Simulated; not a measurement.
# 1T-SiS2 monolayer in a perpendicular field, part 2 of 2

What dipole does a perpendicular field induce in the 1T-SiS2 monolayer, and does the gap follow? A positive field points along +c.

Plane-wave DFT, PBE-D3(BJ), built-in PAW (set soft_1); PAW set soft_1.

So far. Step 2 (Relaxation): The lattice constant a goes from 3.300 to 3.272 Å.

### 3. Single point, field 0

A sawtooth potential applies the field, turning back in the middle of the vacuum. With the dipole correction the typed value is the field outside the slab. The induced dipole is small, so the SCF threshold is tight.

The cell differs from the one that the last finished run ended in (c 34.589 → 20.650 Å).

File input.yaml:

```yaml
crystal:
  lattice:
    - [3.272008372, 0.0, 0.0]
    - [-1.636004186, 2.8336423715, 0.0]
    - [0.0, 0.0, 20.6500907399]
  atoms:
    - { symbol: S, position: [0.6666666667, 0.3333333333, 0.435833436] }
    - { symbol: Si, position: [0.0, 0.0, 0.5] }
    - { symbol: S, position: [0.3333333333, 0.6666666667, 0.564166564] }
kpoints:
  mp_grid: { grid: [18, 18, 1] }
  band_path:
    path: [[0, 0, 0], [0.5, 0, 0], [0.33333333, 0.33333333, 0], [0, 0, 0]]
    npoints: 16
hamiltonian:
  xc: pbe
  dispersion: d3bj
  pseudopotentials: { kind: paw, paw: { folder: soft_1 } }
scf:
  occupations: { method: fermi_dirac, width: 0.02585 }
  convergence: { dr2_threshold: 1.0e-10 }
efield:
  axis: 3
  dipole_correction: true
  ramp_position: 0.97
  ramp_width: 0.06
  amplitude: 0
output:
  dos: { projected: true, e_range: [-6, 5] }
  write_potential: true
  write_density: true
  volumetric_format: npy
  elf: true
```

The run is started by

```bash
$ dft run input.yaml --threads 2 --pin off --max-ram 3072MiB --backend cpu --events-out ev --progress --plain --runs-dir out
```

Numbers of over 12 decimals in the logs are rounded to 6 here.

The program printed:

```text
[...]
Crystal: 3 atoms, lattice volume = 191.461 Å³
Basis set: ecut = 420 eV, 3813 PW (Γ)
Bands: 12, of which v1, the nominal top of the filled ones, is band 8 counted from 1 (7 counted from 0)
Symmetry: 6 space group operations
k-points: 37 of 324 (time reversal used)
[...]
SCF iter   1: F=—  HF=-2442.641595 eV  |F-HF|=—  |Δ(HF+E_count)|=         —  Δρ=2.34e-2  dr2=1.02e0  ethr=3.10e-3  p=0.000 e·Å  D=1.25e-14 V/Å  ΔV_dip=-0.00 eV  dr2_dipole=1.57e-8  V_vac-E_F(+/−)=6.62/6.62 eV  ⟨swp⟩=11.9  Hψ=4983  notcnv=0
efield: sawtooth ramp at fractional position 0.9700 (set: `efield.ramp_position`, or a place that a band, a saddle search or an elastic batch's reference lends), width 0.0600; the density the first Hamiltonian is built on has a dipole p = 0.000 e·Å; the dipole correction subtracts the counter field D = 1.25e-14 V/Å, which shifts the + side's vacuum level by -0.00 eV against the − side's; the planar-averaged density in the ramp window peaks in size at 7.1e-8 e/Å³
[...]
SCF iter   2: F=—  HF=-2442.366851 eV  |F-HF|=—  |Δ(HF+E_count)|=   2.75e-1  Δρ=9.54e-3  dr2=9.26e-2  ethr=3.10e-3  p=-0.000 e·Å  D=-8.61e-5 V/Å  ΔV_dip=0.00 eV  dr2_dipole=2.56e-7  V_vac-E_F(+/−)=5.73/5.73 eV  ⟨swp⟩=3.1  Hψ=1173  notcnv=0
[...]
SCF iter  11: F=-2442.361122 eV  HF=-2442.361122 eV  |F-HF|=4.18e-11  |Δ(HF+E_count)|=  1.57e-10  Δρ=1.82e-7  dr2=7.84e-11  ethr=1.00e-12  p=-0.000 e·Å  D=-6.84e-7 V/Å  ΔV_dip=0.00 eV  dr2_dipole=7.64e-14  V_vac-E_F(+/−)=5.69/5.69 eV  ⟨swp⟩=3.4  Hψ=1990  notcnv=0
SCF 1 converged in 11 iterations: F = -2442.361122 eV  dr2 = 7.84e-11
[...]
NSCF: frozen V_eff on 49 k-points
efield: sawtooth ramp at fractional position 0.9700 (kept from the solve that this one continues, or follows in the run), width 0.0600; the density the first Hamiltonian is built on has a dipole p = -0.000 e·Å; the dipole correction subtracts the counter field D = -6.84e-7 V/Å, which shifts the + side's vacuum level by +0.00 eV against the − side's; the planar-averaged density in the ramp window peaks in size at 1.0e-7 e/Å³
[...]
SCF converged after 11 iterations
Free energy (F): -2442.361122 eV
[...]
Internal energy: -2442.361122 eV  (E = F + TS)
E sigma→0 (E₀):  -2442.361122 eV
Fermi energy:    -2.124505 eV
Dipole field:    D = -0.000000 V/Å  (p = -0.000000 e·Å, saw-weighted, corrected)
Work function:   Φ+ = 5.6900 eV   Φ− = 5.6900 eV
Levels:          The Fermi level and band energies are counted from a zero that moves with the ramp; work functions are not
[...]
--- Band table (eV; the first three rows and the last of 37) ---
  k-point 0: bands = [... 4 lower, -3.2625, -3.2625, -3.1893, -3.1893, 1.1815, 1.8074, 2.4116, 2.4116]
  k-point 1: bands = [... 4 lower, -3.8063, -3.5970, -3.2162, -2.9583, 1.3583, 2.0350, 2.3819, 2.5047]
  k-point 2: bands = [... 4 lower, -4.0157, -3.9756, -3.6896, -2.8328, 1.3459, 2.3091, 2.7747, 2.8756]
  k-point 36: bands = [... 4 lower, -7.7363, -7.2698, -3.9499, -3.9499, 0.3013, 3.6690, 3.6690, 5.0274]
```

It took 7.5 s on 2 threads of Arm Neoverse V2, shared host; peak memory 0.41 GiB; 15 s of CPU time.

Numbers from this step:

```yaml
gap_on_the_k_mesh: 1.386 eV
dipole_along_the_normal: -3.21e-7 e·Å
gap_along_the_path: 1.376 eV
smallest_direct_gap_along_the_path: 2.010 eV
ionisation_energy_upper_face: 6.389 eV
electron_affinity_upper_face: 5.013 eV
gap_the_smaller_of_path_and_mesh: 1.376 eV
```

Running mean over a fixed 2.7 Å (it still follows the layers) of the planar mean; the ramp of the sawtooth is left out. Electron's electrostatic potential energy less the Fermi level against z:

```tsv
z (Å)	electron's electrostatic potential energy less the Fermi level (eV)
3.0	5.69
3.5	5.69
4.0	5.69
4.5	5.69
5.0	5.69
5.5	5.68
6.0	5.66
6.5	5.53
7.0	4.90
7.5	2.93
8.0	0.354
8.5	-2.12
9.0	-4.67
9.5	-6.96
10.0	-8.12
10.5	-8.23
11.0	-7.46
11.5	-5.41
12.0	-2.88
12.5	-0.402
13.0	2.17
13.5	4.45
14.0	5.43
14.5	5.64
15.0	5.68
15.5	5.69
16.0	5.69
16.5	5.69
17.0	5.69
17.5	5.69
```

The density of states has structure finer than the step of the table below, so its rows give means over 0.2 eV, whole bins alone (the curve runs from -6 to 2.66 eV). Peaks (eV: height): -3.49: 4.70, -1.64: 8.14, -1.29: 8.89, 2.44: 4.11.

Table of density of states by energy, zero at the Fermi level of the run, which the smearing sets inside the gap; means over each step:

```tsv
energy (eV)	density of states (states/eV a cell)
-5.8	0.972
-5.6	0.835
-5.4	1.04
-5.2	0.954
-5.0	1.00
-4.8	1.17
-4.6	1.41
-4.4	1.37
-4.2	1.38
-4.0	1.45
-3.8	2.11
-3.6	1.99
-3.4	2.73
-3.2	1.08
-3.0	0.853
-2.8	0.795
-2.6	0.751
-2.4	1.70
-2.2	2.17
-2.0	2.27
-1.8	3.39
-1.6	4.16
-1.4	3.35
-1.2	3.34
-1.0	1.40
-0.8	1.04
-0.6	0.00624
-0.4	0
-0.2	0
0.0	0
0.2	0
0.4	0
0.6	0.00645
0.8	0.336
1.0	0.452
1.2	0.455
1.4	0.506
1.6	0.556
1.8	0.611
2.0	0.674
2.2	0.866
2.4	1.68
```

Projected DOS per atom over height of the atomic layer and energy from the Fermi level. Layers: S Si S from below.

Ten even steps from '0' (0.00 states/eV) to '9' (1.88 states/eV), each cell a mean:
```
121
010
010
010
000
000
000
000
101
505
909
707
404
101
111
424
323
212
212
111
111
111
```
Columns: height of the atomic layer (Å) from 9 to 11.7; rows upwards: energy from the Fermi level (eV) from -5.96 to 2.59.

The electronic bands at the labelled points (eV, zero at the Fermi level of the run, which the smearing sets inside the gap):

```tsv
point	band 5	band 6	band 7	band 8	band 9	band 10	band 11	band 12
Γ	-1.14	-1.14	-1.06	-1.06	3.31	3.93	4.54	4.54
halfway	-3.25	-2.89	-1.66	-0.89	2.16	4.86	5.43	5.90
M	-3.70	-3.32	-1.82	-1.33	0.68	4.42	4.56	5.78
halfway	-5.03	-3.79	-2.02	-1.63	2.04	5.22	5.74	5.77
K	-5.61	-5.15	-1.83	-1.83	2.43	5.79	5.79	7.15
halfway	-4.53	-2.46	-2.15	-1.30	3.02	4.90	5.66	6.12
Γ	-1.14	-1.14	-1.06	-1.06	3.31	3.93	4.54	4.54
```

The electronic bands as a text plot (rows in eV, shown from -8.7 to 4.5 only):

```
    4.3 |++++++         +++++++                             +++++
    3.7 |+ ++                                             +++++ +
    3.2 |++  +++                                 +++++++++     ++
    2.6 |       +++                  ++++++++++++
    2.1 |          ++             +++
    1.5 |            +++         +
    1.0 |               +++++++++
    0.4 |
   -0.2 |
   -0.7 | ***********                                        ***
   -1.3 |****        ***********             ****************  **
   -1.8 |************************************         ***********
   -2.4 |   *  **                           ***********     *
   -2.9 |    **  ****                              *      **
   -3.5 |      *   ****************             ***      *
   -4.0 |       *              **  **          *       **
   -4.6 |        **              **  **     *** *******
   -5.1 |          **              **  *********    **
   -5.7 |            ***             *******     ***
   -6.2 |***********    ****    ******      *****     ***********
   -6.8 |           *       ****                   ***
   -7.3 |            ***                         **
   -7.9 |               *                      **
   -8.4 |                ************       ***
         Γ                   M           K                      Γ
```

ELF in the ca plane at fractional y = 0.000, with atoms of Si within 0.2 Å of it. It is the smooth field of the valence electrons, not physical close to the nuclei.

Ten even steps from '0' (0.00) to '9' (0.78), each cell a mean:
```
00000000000000000001245434542000000000000000
00000000000000000124578657875421000000000000
00000000000000002578998646898875200000000000
00000000000000014799997424799997410000000000
00000000000000013789998535899986310000000000
00000000000000001356788757887653100000000000
00000000000000000012367545753210000000000000
00000000000000000000144343431000000000000000
```
Columns run along c (16.0 Å, from fractional 0.08 to 0.86 of the cell), rows up along a (3.3 Å). Atoms in or near the plane, at fractional coordinates: Si at (0.50, 0.00).

Valence density in the ca plane at fractional y = 0.000, with atoms of Si within 0.2 Å of it. It is the smooth field of the valence electrons, not physical close to the nuclei.

Ten even steps from '0' (0.00 e/Å³) to '9' (0.51 e/Å³), each cell a mean:
```
00000000000000000001246435642100000000000000
00000000000000000012467767764210000000000000
00000000000000000125787656787421000000000000
00000000000000000136997545799631000000000000
00000000000000000136897545798631000000000000
00000000000000000013577767775310000000000000
00000000000000000001357656753100000000000000
00000000000000000001245324542100000000000000
```
Columns run along c (16.0 Å, from fractional 0.08 to 0.86 of the cell), rows up along a (3.3 Å). Atoms in or near the plane, at fractional coordinates: Si at (0.50, 0.00).

Electrostatic potential energy in the ca plane at fractional y = 0.000, with atoms of Si within 0.2 Å of it. With pseudopotentials it is smooth inside the atoms' cores, unlike the true potential.

Values in eV, 5 rows by 16 columns, each cell a mean:
```
  4   4   4   4   4   3   3  -2 -21 -18   0   3   3   4   4   4
  4   4   4   4   4   3   2  -3  -7  -6  -3   3   4   4   4   4
  4   4   4   4   4   3   1  -7  -3  -3  -6   2   4   4   4   4
  4   4   4   4   4   3   2  -2 -12 -10  -1   3   4   4   4   4
  4   4   4   4   4   3   3  -2 -21 -19   0   3   3   4   4   4
```
Columns run along c (16.0 Å, from fractional 0.08 to 0.86 of the cell; values clipped at the 3rd and 97th percentile), rows up along a (3.3 Å). Atoms in or near the plane, at fractional coordinates: Si at (0.50, 0.00).

The gap is 1.38 eV, with the valence edge 6.39 eV and the conduction edge 5.01 eV under the upper vacuum level.

### 4. Single point, field 0.1 V/Å

Edit input.yaml of step 3 so:

```diff
@@ -24,7 +24,6 @@
   dipole_correction: true
-  ramp_position: 0.97
-  ramp_width: 0.06
-  amplitude: 0
+  ramp_position: 0.9395
+  ramp_width: 0.1211
+  amplitude: 0.1
 output:
-  dos: { projected: true, e_range: [-6, 5] }
   write_potential: true
@@ -32,2 +31 @@
   volumetric_format: npy
-  elf: true
```

The program printed:

```text
[...]
Crystal: 3 atoms, lattice volume = 191.461 Å³
Basis set: ecut = 420 eV, 3813 PW (Γ)
Bands: 12, of which v1, the nominal top of the filled ones, is band 8 counted from 1 (7 counted from 0)
Symmetry: 6 space group operations
k-points: 37 of 324 (time reversal used)
[...]
--- Band table (eV; the first three rows and the last of 37) ---
  k-point 0: bands = [... 4 lower, -3.2640, -3.2640, -3.1888, -3.1888, 1.1797, 1.8070, 2.4111, 2.4111]
  k-point 1: bands = [... 4 lower, -3.8068, -3.5976, -3.2165, -2.9587, 1.3566, 2.0343, 2.3753, 2.5043]
  k-point 2: bands = [... 4 lower, -4.0163, -3.9761, -3.6900, -2.8332, 1.3453, 2.3006, 2.7742, 2.8509]
  k-point 36: bands = [... 4 lower, -7.7343, -7.2702, -3.9583, -3.9425, 0.3008, 3.6570, 3.6796, 5.0266]
[key lines of the parts left out:]
SCF converged after 11 iterations
Free energy (F): -2442.362297 eV
Fermi energy:    -2.124969 eV
Dipole field:    D = 0.022221 V/Å  (p = 0.023511 e·Å, saw-weighted, corrected)
```

Wall time 7.4 s (2 threads); peak memory 0.38 GiB; 15 s of CPU time.

The dipole is 0.0235 e·Å, and the gap 1.376 eV.

### 5. Single point, field -0.1 V/Å

Edit input.yaml of step 4 so:

```diff
@@ -26,3 +26,3 @@
   ramp_width: 0.1211
-  amplitude: 0.1
+  amplitude: -0.1
 output:
```

The program printed:

```text
[...]
Crystal: 3 atoms, lattice volume = 191.461 Å³
Basis set: ecut = 420 eV, 3813 PW (Γ)
Bands: 12, of which v1, the nominal top of the filled ones, is band 8 counted from 1 (7 counted from 0)
Symmetry: 6 space group operations
k-points: 37 of 324 (time reversal used)
[...]
--- Band table (eV; the first three rows and the last of 37) ---
  k-point 0: bands = [... 4 lower, -3.2638, -3.2638, -3.1886, -3.1886, 1.1799, 1.8071, 2.4113, 2.4113]
  k-point 1: bands = [... 4 lower, -3.8067, -3.5974, -3.2164, -2.9585, 1.3568, 2.0344, 2.3755, 2.5044]
  k-point 2: bands = [... 4 lower, -4.0161, -3.9759, -3.6899, -2.8330, 1.3455, 2.3008, 2.7744, 2.8511]
  k-point 36: bands = [... 4 lower, -7.7342, -7.2701, -3.9581, -3.9423, 0.3010, 3.6572, 3.6798, 5.0268]
[key lines of the parts left out:]
SCF converged after 11 iterations
Free energy (F): -2442.362297 eV
Fermi energy:    -2.124809 eV
Dipole field:    D = -0.022222 V/Å  (p = -0.023513 e·Å, saw-weighted, corrected)
```

Elapsed: 7.3 s, on 2 threads; peak memory 0.38 GiB; 14 s of CPU time.

The dipole is -0.0235 e·Å, and the gap 1.376 eV.

### 6. Response, atoms held

This step: plane-wave DFT, PBE-D3(BJ), built-in PAW (set soft_1); response to a field along the normal, atoms held; PAW set soft_1.

The dipoles give the slope, and the difference of two potentials shows where the field is screened.

This step gave:

```
equivalent conductor thickness p/(ε₀AE) : 4.589 Å
distance between the outer atoms        : 2.650 Å
```

Dipole of the cell against applied field:

```tsv
applied field (V/Å)	dipole of the cell (e·Å)
-0.1000	-0.0235
0.0000	-3.2e-7
0.1000	0.0235
```

Local field over the applied field, running mean. From the potentials at -0.1 and 0.1 V/Å; running mean over 2.5 Å. The local field over applied field by z:

```tsv
z (Å)	local field over applied field
4.5	0.999
5.0	0.997
5.5	0.991
6.0	0.973
6.5	0.925
7.0	0.823
7.5	0.668
8.0	0.490
8.5	0.312
9.0	0.182
9.5	0.114
10.0	0.0770
10.5	0.0710
11.0	0.101
11.5	0.157
12.0	0.266
12.5	0.435
13.0	0.616
13.5	0.781
14.0	0.901
14.5	0.963
15.0	0.987
15.5	0.996
16.0	0.999
16.5	1.000
```

Electrons, planar mean, per unit field. The induced electron density by z:

```tsv
z (Å)	induced electron density (e/Å³ per V/Å)
4.02	9.0e-7
4.45	2.7e-6
4.88	8.1e-6
5.31	2.3e-5
5.74	6.5e-5
6.17	1.7e-4
6.60	4.4e-4
7.03	0.00104
7.46	0.00219
7.89	0.00351
8.32	0.00303
8.75	0.00120
9.18	0.00120
9.61	-7.7e-4
10.04	-0.00168
10.61	0.00168
11.04	7.7e-4
11.47	-0.00120
11.90	-0.00120
12.33	-0.00303
12.76	-0.00351
13.19	-0.00219
13.62	-0.00104
14.05	-4.4e-4
14.48	-1.7e-4
14.91	-6.5e-5
15.34	-2.3e-5
15.77	-8.1e-6
16.20	-2.7e-6
16.63	-9.0e-7
```

The smaller of the gaps on the path and on the k-mesh, counted as 0 under 0.03 eV. The gap stays at 1.38 eV for applied field from -0.1 to 0.1 V/Å.

By hand: between -0.1 and 0.1 V/Å the dipole changes by 0.04702 e·Å, a slope of 0.2351 e·Å²/V. A perfect conductor of thickness t has p = ε₀AEt, so t = 180.95 × 0.2351 / 9.272 = 4.59 Å (e/ε₀ = 180.95 V·Å, A in Å²).

The induced dipole is that of a conductor 4.59 Å thick.

### 7. Summary of results

```yaml
gap_without_field: 1.38 eV
ionisation_energy_upper_face: 6.39 eV
electron_affinity_upper_face: 5.01 eV
equivalent_conductor_thickness_atoms_held: 4.59 Å
```

In words: The induced dipole equals that of a perfect conductor 4.59 Å thick, while the outer atoms lie 2.65 Å apart; an out-of-plane ε follows only once a thickness t is chosen, by 1 − 1/ε = 4.59 Å / t. The gap stays within 0.01 eV of 1.38 eV over the fields run, up to 0.1 V/Å in size. Semilocal functionals give gaps that are too small, and excitons are not included.

[Logs are printed without paths, hosts, clocks, repeated set-up lines and the standing remarks that a program may print on its own settings, such as how far it seeks lower states.]

[Hosts, paths, dates, database ids (printed as entryN), source tags and the programs' standing remarks are cut or masked in the printed files.]

[Maps of the electrostatic potential energy from the program leave out the sawtooth potential of an applied field or a dipole correction, so their vacuum need not be flat; planar profiles and work functions include it.]
